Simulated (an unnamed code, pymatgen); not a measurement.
# What cell gives these lines?

The list is the powder pattern of one crystalline phase, taken with Cu Kα (mean) X-rays, λ = 1.54184 Å. It contains Ru, Sc and Al. Its calculated density is 5.90 g/cm³.

Simulated with pymatgen: kinematic powder X-ray diffraction, neutral independent atoms without anomalous dispersion, Lorentz-polarisation factor of an unpolarised beam without monochromator; isotropic B of 0.94 Å² (Ru), 1.61 Å² (Sc) and 1.83 Å² (Al). In this Laue class inequivalent planes fall at the same angle; a line is named by one strong member, which may differ between radiations. Listed are lines of intensity 0.5 or more between 10° and 80°.

```
2θ (°)   d (Å)      I
17.383  5.1016   51.3
23.465  3.7912   39.2
29.351  3.0430   81.8
35.183  2.5508    4.0
41.244  2.1889  100.0
42.725  2.1164   97.1
45.070  2.0115   22.5
47.993  1.8956    5.2
51.424  1.7769   15.6
53.916  1.7005    2.1
55.303  1.6611    6.2
59.584  1.5516    9.4
60.887  1.5215   29.3
65.094  1.4330    3.9
67.947  1.3796   12.2
70.070  1.3429    5.6
75.038  1.2658    4.1
75.183  1.2637   12.6
76.205  1.2493   26.4
77.874  1.2267    3.4
79.247  1.2088   11.3
```

Q: What are the crystal system, the lattice parameters and the possible space groups?

A cell with hexagonal axes accounts for every line: 1/d² = 4(h² + hk + k²)/(3a²) + l²/c². Least squares over the listed lines gives 4/(3a²) = 0.069572 and 1/c² = 0.038423 Å⁻².

| 2θ (°) | 1/d² obs | hkl | 1/d² calc |
| --- | --- | --- | --- |
| 17.383 | 0.03842 | 001 | 0.03842 |
| 23.465 | 0.06957 | 100 | 0.06957 |
| 29.351 | 0.10800 | 101 | 0.10799 |
| 35.183 | 0.15369 | 002 | 0.15369 |
| 41.244 | 0.20872 | 110 | 0.20872 |
| 42.725 | 0.22327 | 012 | 0.22326 |
| 45.070 | 0.24714 | 111 | 0.24714 |
| 47.993 | 0.27828 | 200 | 0.27829 |
| 51.424 | 0.31671 | 201 | 0.31671 |
| 53.916 | 0.34580 | 003 | 0.34580 |
| 55.303 | 0.36240 | 112 | 0.36241 |
| 59.584 | 0.41537 | 103 | 0.41538 |
| 60.887 | 0.43198 | 202 | 0.43198 |
| 65.094 | 0.48700 | 210 | 0.48700 |
| 67.947 | 0.52542 | 211 | 0.52543 |
| 70.070 | 0.55453 | 113 | 0.55452 |
| 75.038 | 0.62410 | 203 | 0.62409 |
| 75.183 | 0.62615 | 300 | 0.62615 |
| 76.205 | 0.64069 | 122 | 0.64070 |
| 77.874 | 0.66458 | 301 | 0.66457 |
| 79.247 | 0.68433 | 104 | 0.68433 |

Cell: a = 4.3778 Å, c = 5.1016 Å; volume 84.7 Å³.

In the true structure no condition holds for general hkl: the lattice is primitive. The space group sets no further condition on zones or rows. Absences alone leave P3, P-3, P312, P321, P3m1, P31m, P-31m, P-3m1, P6, P-6, P6/m, P622, P6mm, P-6m2, P-62m and P6/mmm; intensities must choose among them.

The cell's mass is ρV/1.6605 = 301 u, which 1 × ScAl2Ru2 (301.06 u each) matches.

The pattern was computed from this structure, ScAl2Ru2, P-3m1 (no. 164):

```csv
site,atom,x,y,z
2d,Ru,2/3,1/3,0.8323
1a,Sc,0,0,0
2d,Al,2/3,1/3,0.3434
```

The structure is made up (other elements in a known structure type) and was relaxed with DFT (PBE) in that symmetry; it need not be stable.

What the underlying runs cost (ScAl2Ru2), all on 4 threads of Arm Neoverse N1, shared host:

| program | run | level | atoms | k-mesh | cutoff | wall time |
| --- | --- | --- | --- | --- | --- | --- |
| pymatgen | X-ray powder pattern | – | – | – | – | 2.3 s |
| unnamed code | cell relaxation | PBE | 5 | 7×7×5 | 420 eV | 13 s |

[Logs are printed without paths, hosts, clocks, repeated set-up lines and the standing remarks that a program may print on its own settings, such as how far it seeks lower states.]

[A formula made up here can match a known compound.]
